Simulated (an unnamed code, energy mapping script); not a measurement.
# ScNiO2 in the infinite layer structure: exchange couplings from total energies

Wanted: the magnetic order of ScNiO2 in the infinite layer structure, its couplings and an estimate of its ordering temperature, by PBE+U (-3 eV).

Method: PBE with U = -3 eV on Ni d, ortho-atomic projectors; plane waves, U on orthogonalised atomic orbitals unless named otherwise, collinear spin, no spin–orbit coupling, in the unnamed code.

## (1) The starting structure

The structure is tetragonal, space group P4/mmm (No. 123). Conventional cell: a = 3.831 Å, b = 3.831 Å, c = 2.882 Å, α = 90.00°, β = 90.00°, γ = 90.00°. Nearest to Sc lie 8 O at 2.40 Å. Nearest to Ni lie 4 O at 1.92 Å. Nearest to O lie 2 Ni at 1.92 Å and 4 Sc at 2.40 Å. infinite layer prototype, lattice guessed from radii. Farther neighbours and most contacts between anions are not listed.

Structure file:

```cif
data_structure
_symmetry_space_group_name_H-M 'P4/mmm'
_symmetry_Int_Tables_number 123
_cell_length_a 3.8306
_cell_length_b 3.8306
_cell_length_c 2.8823
_cell_angle_alpha 90.000
_cell_angle_beta 90.000
_cell_angle_gamma 90.000
_cell_volume 42.29
loop_
_atom_site_label
_atom_site_type_symbol
_atom_site_symmetry_multiplicity
_atom_site_Wyckoff_symbol
_atom_site_fract_x
_atom_site_fract_y
_atom_site_fract_z
_atom_site_occupancy
Sc1 Sc 1 d 0.50000 0.50000 0.50000 1
Ni1 Ni 1 a 0.00000 0.00000 0.00000 1
O1 O 2 f 0.50000 0.00000 0.00000 1
```

This cell was built for the study (infinite layer prototype, lattice guessed from radii), not taken from an experiment; the compound need not form in this structure.

The cell was relaxed beforehand in the unnamed code under PBE with U = 6 eV on Ni d, ortho-atomic projectors, from parallel moments.

A negative U is typed here on purpose; it favours fractional filling, the reverse of what U is for.

## (2) Run 1 (parallel; cell A, 8 atoms)

Each cell gets its own parallel run on the same mesh, so that most of the mesh error cancels in the differences.

The input, input.yaml:

```yaml
crystal:
  lattice:
    - [3.830613561, 0.0, 0.0]
    - [0.0, 3.830613561, 0.0]
    - [0.0, 0.0, 5.764666698]
  atoms:
    - { symbol: Sc, position: [0.5, 0.5, 0.25] }
    - { symbol: Sc, position: [0.5, 0.5, 0.75] }
    - { symbol: Ni, position: [0.0, 0.0, 0.0], spin: 2.0 }
    - { symbol: Ni, position: [0.0, 0.0, 0.5], spin: 2.0 }
    - { symbol: O, position: [0.5, 0.0, 0.0] }
    - { symbol: O, position: [0.5, 0.0, 0.5] }
    - { symbol: O, position: [0.0, 0.5, 0.0] }
    - { symbol: O, position: [0.0, 0.5, 0.5] }
magnetization:
  spin_polarized: true
kpoints:
  mp_grid: { grid: [10, 10, 6] }
hamiltonian:
  xc: pbe
  hubbard:
    sites: [{ species: Ni, l: d, u_eff: -3.0 }]
    projectors: ortho-atomic
scf:
  occupations: { method: fermi_dirac, width: 0.05 }
  max_iter: 50
output:
  eigenvalues: true
```

The run is started by

```console
$ dft run input.yaml --threads 4 --pin off --max-ram 8192MiB --backend cpu --events-out ev --progress --plain --runs-dir out
```

Numbers of over 12 decimals in the logs are rounded to 6 here.

Log:

```text
Engine: dft, aarch64-unknown-linux-gnu
Pseudopotentials: kind: paw
Pseudopotential: Sc, paw, valence charge 11, recommended cutoff 420 eV (normal), Sc.paw
Pseudopotential: Ni, paw, valence charge 18, recommended cutoff 420 eV (normal), Ni.paw
Pseudopotential: O, paw, valence charge 6, recommended cutoff 420 eV (normal), O.paw
Functional definition: PBE
  parameter kappa = 0.804
  parameter beta = 0.066725
  exchange = pbe_x(kappa = kappa, mu = beta*pi^2/3)
  correlation = pbe_c(beta = beta)
Crystal: 8 atoms, lattice volume = 84.588 Å³
Basis set: ecut = 420 eV, 1651 PW (Γ)
Bands: 52, of which v1, the nominal top of the filled ones, is band 41 counted from 1 (40 counted from 0)
Symmetry: 32 space group operations
Space group: P4/mmm (ITA 123), of the structure as read, at distance tolerance 4.4e-5 Å
Magnetic group: BNS 123.339 (UNI 999), of the structure as read, at distance tolerance 4.4e-5 Å
k-points: 84 of 600
Non-local potential: Sc, projectors of the file, l = 0: 3, l = 1: 2, l = 2: 3, l = 3: 1
Non-local potential: Ni, projectors of the file, l = 0: 3, l = 1: 2, l = 2: 3, l = 3: 1
Non-local potential: O, projectors of the file, l = 0: 2, l = 1: 2, l = 2: 1
PAW form: soft (Blöchl's): semilocal exchange-correlation on the pseudo side does not see the compensation charge
PAW one-centre angular grid: Sc, 590 points (default); XC on 64 Gauss nodes
PAW one-centre angular grid: Ni, 590 points (default); XC on 64 Gauss nodes
PAW one-centre angular grid: O, 110 points (default); XC on 64 Gauss nodes
Initial density: superposition of atomic densities (chi_scale 0.1, normalization cell, long waves kept (reshape's long-wave potential 0.00 eV rms))
Starting moments: Σ|m| = 4 μB on 2 of 8 sites
Initial wavefunctions: pseudopotential atomic-orbital guess
Functional: x = pbe(κ = 0.804, μ = 0.219515), c = pbe(β = 0.066725)
SCF iter   1: F=—  HF=-18235.532761 eV  |F-HF|=—  |Δ(HF+E_count)|=         —  Δρ=2.53e-1 (↑4.87e-2 ↓2.53e-1)  dr2=4.41e1  dr2_m=1.24e1  M=0.294 μB ∫|m|=0.467 μB  β_m=0.30  ethr=3.10e-3  ⟨swp⟩=5.9  Hψ=27104  notcnv=0
preconditioner: auto → Kerker (q_TF=auto, 2.714 Å⁻¹)  [metal: Δε(μ)=0.035 eV  Ē_g=13.177 eV  σ=0.050 eV  W_gap=0.17  n_scr=28 (ndim 8)  ℏωp=31.8 eV  f_vac=0.000  D(μ)=1.22/eV (n_scr^D=2)]
spin=Collinear: Kerker preconditioning applied to the charge; magnetization (m = ρ↑ − ρ↓) channel mixes plain (no charge-response kernel on spin).
SCF iter   2: F=—  HF=-18230.189016 eV  |F-HF|=—  |Δ(HF+E_count)|=    5.34e0  Δρ=1.28e-1 (↑1.28e-1 ↓5.57e-2)  dr2=7.47e0  dr2_m=4.24e0  M=0.640 μB ∫|m|=0.859 μB  β_m=0.30  ethr=3.10e-3  ⟨swp⟩=3.1  Hψ=20593  notcnv=0  defer=573
SCF iter   3: F=—  HF=-18229.453903 eV  |F-HF|=—  |Δ(HF+E_count)|=   7.35e-1  Δρ=1.02e-1 (↑3.60e-2 ↓1.02e-1)  dr2=5.12e0  dr2_m=3.37e0  M=0.312 μB ∫|m|=0.480 μB  β_m=0.30  ethr=3.10e-3  ⟨swp⟩=2.9  Hψ=18559  notcnv=0  defer=366
SCF iter   4: F=—  HF=-18228.981218 eV  |F-HF|=—  |Δ(HF+E_count)|=   4.73e-1  Δρ=4.71e-2 (↑4.71e-2 ↓3.99e-2)  dr2=2.29e-1  dr2_m=1.36e0  M=0.445 μB ∫|m|=0.597 μB  β_m=0.30  ethr=3.10e-3  ⟨swp⟩=2.0  Hψ=11596  notcnv=0  defer=383
SCF iter   5: F=—  HF=-18228.972593 eV  |F-HF|=—  |Δ(HF+E_count)|=   8.62e-3  Δρ=3.08e-2 (↑3.08e-2 ↓3.08e-2)  dr2=4.72e-2  dr2_m=7.21e-1  M=0.431 μB ∫|m|=0.576 μB  β_m=0.30  ethr=2.80e-4  ⟨swp⟩=2.5  Hψ=17251  notcnv=0  defer=481
SCF iter   6: F=—  HF=-18229.033217 eV  |F-HF|=—  |Δ(HF+E_count)|=   6.06e-2  Δρ=3.15e-2 (↑3.15e-2 ↓9.84e-3)  dr2=4.85e-1  dr2_m=2.98e-1  M=0.496 μB ∫|m|=0.638 μB  β_m=0.30  ethr=5.76e-5  ⟨swp⟩=2.1  Hψ=14831  notcnv=0  defer=481
SCF iter   7: F=—  HF=-18229.015405 eV  |F-HF|=—  |Δ(HF+E_count)|=   1.78e-2  Δρ=2.81e-2 (↑1.56e-2 ↓2.81e-2)  dr2=1.66e-1  dr2_m=3.55e-1  M=0.293 μB ∫|m|=0.435 μB  β_m=0.30  ethr=5.76e-5  ⟨swp⟩=2.1  Hψ=14338  notcnv=0  defer=459
SCF iter   8: F=—  HF=-18229.014839 eV  |F-HF|=—  |Δ(HF+E_count)|=   5.66e-4  Δρ=1.72e-2 (↑1.35e-2 ↓1.72e-2)  dr2=1.65e-2  dr2_m=1.82e-1  M=0.298 μB ∫|m|=0.430 μB  β_m=0.30  ethr=5.76e-5  ⟨swp⟩=2.1  Hψ=10423  notcnv=0  defer=459
SCF iter   9: F=—  HF=-18229.021250 eV  |F-HF|=—  |Δ(HF+E_count)|=   6.41e-3  Δρ=1.57e-2 (↑9.69e-3 ↓1.57e-2)  dr2=3.31e-2  dr2_m=1.24e-1  M=0.256 μB ∫|m|=0.380 μB  β_m=0.30  ethr=2.02e-5  ⟨swp⟩=2.0  Hψ=11121  notcnv=0  defer=459
Mixer restart at iter 9: flushing history
spin-set hold released at iteration 9 (site moments contracting): the magnetisation degrees of freedom join the quasi-Newton model from the next iteration; the mixer history was flushed
[...]
SCF iter  16: F=—  HF=-18229.030872 eV  |F-HF|=—  |Δ(HF+E_count)|=   1.43e-5  Δρ=2.70e-4 (↑1.01e-4 ↓2.70e-4)  dr2=7.79e-5  dr2_m=9.79e-6  M=-0.004 μB ∫|m|=0.020 μB  β_m=0.90  ethr=1.19e-7  ⟨swp⟩=1.6  Hψ=8772  notcnv=0  defer=461
SCF iter  17: F=—  HF=-18229.030877 eV  |F-HF|=—  |Δ(HF+E_count)|=   4.70e-6  Δρ=1.11e-4 (↑1.11e-4 ↓7.19e-5)  dr2=3.79e-6  dr2_m=5.30e-6  M=-0.003 μB ∫|m|=0.014 μB  β_m=0.95  ethr=9.51e-8  ⟨swp⟩=2.1  Hψ=10408  notcnv=0  defer=461
SCF iter  18: F=—  HF=-18229.030882 eV  |F-HF|=—  |Δ(HF+E_count)|=   5.33e-6  Δρ=9.20e-5 (↑9.20e-5 ↓5.68e-5)  dr2=1.60e-5  dr2_m=7.16e-7  M=-0.003 μB ∫|m|=0.007 μB  β_m=0.95  ethr=4.63e-9  ⟨swp⟩=2.0  Hψ=13535  notcnv=0  defer=461
SCF iter  19: F=—  HF=-18229.030883 eV  |F-HF|=—  |Δ(HF+E_count)|=   9.70e-7  Δρ=2.97e-5 (↑2.97e-5 ↓2.80e-5)  dr2=1.06e-6  dr2_m=3.51e-7  M=-0.003 μB ∫|m|=0.005 μB  β_m=0.97  ethr=4.63e-9  ⟨swp⟩=2.0  Hψ=12746  notcnv=0  defer=461
SCF iter  20: F=—  HF=-18229.030885 eV  |F-HF|=—  |Δ(HF+E_count)|=   1.86e-6  Δρ=1.18e-5 (↑6.80e-6 ↓1.18e-5)  dr2=1.89e-7  dr2_m=1.48e-8  M=-0.000 μB ∫|m|=0.001 μB  β_m=0.93  ethr=1.30e-9  ⟨swp⟩=2.0  Hψ=13783  notcnv=0  defer=461
iter 21 did not close the SCF: its close was put off for a magnetic moment that had not settled (scf_convergence_deferred on its scf_iter line)
SCF iter  21: F=-18229.030885 eV  HF=-18229.030885 eV  |F-HF|=3.81e-8  |Δ(HF+E_count)|=   2.28e-8  Δρ=4.87e-6 (↑4.87e-6 ↓2.63e-6)  dr2=3.39e-8  dr2_m=2.13e-9  M=-0.000 μB ∫|m|=0.000 μB  β_m=0.83  ethr=1.22e-10  ⟨swp⟩=7.7  Hψ=22968  notcnv=0
iter 22 did not close the SCF: its close was put off for a magnetic moment that had not settled (scf_convergence_deferred on its scf_iter line)
SCF iter  22: F=-18229.030885 eV  HF=-18229.030885 eV  |F-HF|=5.96e-8  |Δ(HF+E_count)|=   4.41e-9  Δρ=5.06e-6 (↑4.22e-6 ↓5.06e-6)  dr2=6.12e-8  dr2_m=2.92e-10  M=-0.000 μB ∫|m|=0.000 μB  β_m=0.76  ethr=4.14e-11  ⟨swp⟩=1.4  Hψ=23026  notcnv=0
SCF iter  23: F=-18229.030885 eV  HF=-18229.030885 eV  |F-HF|=4.24e-9  |Δ(HF+E_count)|=   2.64e-9  Δρ=1.62e-6 (↑1.41e-6 ↓1.62e-6)  dr2=4.08e-9  dr2_m=5.89e-11  M=-0.000 μB ∫|m|=0.000 μB  ethr=4.14e-11  ⟨swp⟩=1.0  Hψ=17926  notcnv=0
SCF 1 converged in 23 iterations: F = -18229.030885 eV  dr2 = 4.08e-9
  greatest PAW one-centre occupation: 1.001 electrons in one spin orbital (limit 2), on the Ni atom at site 3 (counted from 0), in its partial waves of l = 1
WARN: the starting moments were not kept: the SCF closed with an absolute magnetisation of 4.2e-5 μB, where they sum to 4 μB in size (2 sites). That is at most 0.1 of that sum. Measured as dr2_m measures the in/out step, that magnetisation stands 3.6e-10 eV from none, at or under the dr2_threshold of 1.0e-7 eV: it is no larger than a step whose dr2_m would equal this threshold. The system may hold no moment; this SCF [...]
SCF converged after 23 iterations
Magnetization: -0.0000 μB (41.0000 up, 41.0000 down)
Absolute magnetization: 0.0000 μB (∫|ρ↑−ρ↓|, with the PAW one-centre terms)
Spin contamination: 0.0000 ħ² per cell (⟨S²⟩ above its minimum at these occupations)
Per-site moments (μB) at R_I (Å): [(-1.0409177508871542e-5, 0.988741), (-1.0409177508871542e-5, 0.988741), (3.915820103938745e-6, 0.790064), (3.915820103938745e-6, 0.790064), (-2.443570244100395e-7, 0.790064), (-2.443570244100395e-7, 0.790064), (-2.4435702451012824e-7, 0.790064), (-2.4435702451012824e-7, 0.790064)]
Free energy (F): -18229.030885 eV
Harris-Foulkes:  -18229.030885 eV  (|F-HF|=4.24e-9)
Internal energy: -18228.982828 eV  (E = F + TS)
E sigma→0 (E₀):  -18229.006856 eV
Entropy (-TS):   -0.048057 eV (-6.007 meV/atom)
Fermi energy:    14.039177 eV
--- Per-component energies (eV) ---
  E_band       = -901.727428
  E_kinetic    = 1784.651199
  E_local      = -10890.332698  (includes V_loc(G=0)·N_el)
  E_nonlocal   = 1631.625328
  E_hartree    = 4417.253147
  E_xc         = -674.501106
  E_vxc        = -855.368032  (∫ρ·V_xc dr)
  E_hubbard    = -3.167394  (on-site DFT+U / exact-exchange correction)
  E_vhub       = 19.556084  (the Hubbard potential's part of the band-sum identity)
  E_paw        = -5802.991502  (= ΣΔE_a)
  E_vpaw       = -1426.369846  (= ΣTr[D̂ρ^β])
  E_aug_tail   = 0.010607  (compensation charges beyond the density's cutoff)
  E_ewald      = -8691.530409
  E_smearing   = -0.048057  (= −TS)
  E_closure    = 0.000000  (closes the sum)
  Σ components = -18229.030885   (vs F -18229.030885, Δ=0.00e0)
--- Band table (eV; the first three rows and the last of 168) ---
  k-point 0 ↑: bands = [... 37 lower, 12.7559, 12.8257, 13.1834, 13.1834, 13.2347, 13.5971, 15.7668, 15.8323, ... 7 higher]
  k-point 1 ↑: bands = [... 37 lower, 12.7671, 12.8229, 13.1431, 13.1431, 13.4300, 13.4888, 15.8390, 15.9039, ... 7 higher]
  k-point 2 ↑: bands = [... 37 lower, 12.7863, 12.8150, 13.0310, 13.0310, 13.1785, 14.0043, 15.8558, 15.8934, ... 7 higher]
  k-point 83 ↓: bands = [... 37 lower, 13.8362, 13.8362, 13.8362, 15.6663, 15.6663, 15.7843, 15.7843, 16.1626, ... 7 higher]
Occupation matrices written to <dir>
```

The job ended after 23 s (4 threads of Arm Neoverse V2, shared host; peak memory 0.95 GiB; 88 s of CPU time).

The run ends non-magnetic, not as typed: a moment turned or collapsed in the SCF or in the program's search for a lower state.

## (3) Run 2 (parallel; cell B, 8 atoms)

A new cell needs its own zero of energy.

This run holds the same structure in another cell (a 3.831 → 2.882 Å, c 5.765 → 7.661 Å).

input.yaml, the sections that differ from step 2:

```yaml
crystal:
  lattice:
    - [0.0, 0.0, 2.882333349]
    - [3.830613561, 0.0, 0.0]
    - [0.0, 7.661227122, 0.0]
  atoms:
    - { symbol: Sc, position: [0.5, 0.5, 0.25] }
    - { symbol: Sc, position: [0.5, 0.5, 0.75] }
    - { symbol: Ni, position: [0.0, 0.0, 0.0], spin: 2.0 }
    - { symbol: Ni, position: [0.0, 0.0, 0.5], spin: 2.0 }
    - { symbol: O, position: [0.0, 0.5, 0.0] }
    - { symbol: O, position: [0.0, 0.5, 0.5] }
    - { symbol: O, position: [0.0, 0.0, 0.25] }
    - { symbol: O, position: [0.0, 0.0, 0.75] }
kpoints:
  mp_grid: { grid: [12, 10, 5] }
# magnetization, hamiltonian, scf, output: as in step 2
```

Log:

```text
[...]
Crystal: 8 atoms, lattice volume = 84.588 Å³
Basis set: ecut = 420 eV, 1629 PW (Γ)
Bands: 52, of which v1, the nominal top of the filled ones, is band 41 counted from 1 (40 counted from 0)
Symmetry: 16 space group operations
[...]
k-points: 126 of 600
[...]
Starting moments: Σ|m| = 4 μB on 2 of 8 sites
[...]
SCF iter   1: F=—  HF=-18235.532652 eV  |F-HF|=—  |Δ(HF+E_count)|=         —  Δρ=2.53e-1 (↑4.87e-2 ↓2.53e-1)  dr2=4.41e1  dr2_m=1.24e1  M=0.294 μB ∫|m|=0.467 μB  β_m=0.30  ethr=3.10e-3  ⟨swp⟩=5.7  Hψ=40473  notcnv=0  defer=4
[...]
SCF iter  23: F=-18229.030885 eV  HF=-18229.030885 eV  |F-HF|=3.43e-9  |Δ(HF+E_count)|=   2.63e-9  Δρ=1.48e-6 (↑1.30e-6 ↓1.48e-6)  dr2=3.28e-9  dr2_m=5.38e-11  M=-0.000 μB ∫|m|=0.000 μB  ethr=3.86e-11  ⟨swp⟩=1.0  Hψ=26983  notcnv=0
SCF 1 converged in 23 iterations: F = -18229.030885 eV  dr2 = 3.28e-9
[...]
SCF converged after 23 iterations
Magnetization: -0.0000 μB (41.0000 up, 41.0000 down)
Absolute magnetization: 0.0000 μB (∫|ρ↑−ρ↓|, with the PAW one-centre terms)
[...]
Per-site moments (μB) at R_I (Å): [(-9.745500473170743e-6, 0.988741), (-9.745500473153897e-6, 0.988741), (3.5009106720001766e-6, 0.790064), (3.5009106718310817e-6, 0.790064), (-2.745355028168142e-7, 0.790064), (-2.745355028351895e-7, 0.790064), (-2.723059754692503e-7, 0.790064), (-2.7230597543621084e-7, 0.790064)]
Free energy (F): -18229.030885 eV
[...]
Internal energy: -18228.982828 eV  (E = F + TS)
E sigma→0 (E₀):  -18229.006856 eV
Entropy (-TS):   -0.048058 eV (-6.007 meV/atom)
Fermi energy:    14.039179 eV
[...]
--- Band table (eV; the first three rows and the last of 252) ---
  k-point 0 ↑: bands = [... 37 lower, 13.1834, 13.2347, 13.2442, 13.5941, 13.5987, 13.9082, 14.0604, 15.7668, ... 7 higher]
  k-point 1 ↑: bands = [... 37 lower, 13.2382, 13.2857, 13.3265, 13.4909, 13.5624, 13.8574, 13.9879, 15.8404, ... 7 higher]
  k-point 2 ↑: bands = [... 37 lower, 13.2229, 13.2264, 13.4460, 13.5214, 13.5267, 13.7153, 13.7909, 15.8641, ... 7 higher]
  k-point 125 ↓: bands = [... 37 lower, 13.7624, 13.8481, 13.9989, 14.3800, 14.9080, 14.9505, 15.3518, 15.8057, ... 7 higher]
Occupation matrices written to <dir>
```

The job ended after 35 s (4 threads; peak memory 1.2 GiB; 2.1 min of CPU time).

The run ends non-magnetic, not as typed: a moment turned or collapsed in the SCF or in the program's search for a lower state.

(Continued in part 2 of 2.)

[Logs and program files are shortened in this print: banners, set-up blocks, solver, clock and traceback lines can be left out without a mark of their own.]

[Logs are printed without paths, hosts, clocks, repeated set-up lines and the standing remarks that a program may print on its own settings, such as how far it seeks lower states.]

[Hosts, paths, dates, database ids (printed as entryN), source tags and the programs' standing remarks are cut or masked in the printed files.]

[Where a cell is said to come from a database of computed structures, the database is the Materials Project.]
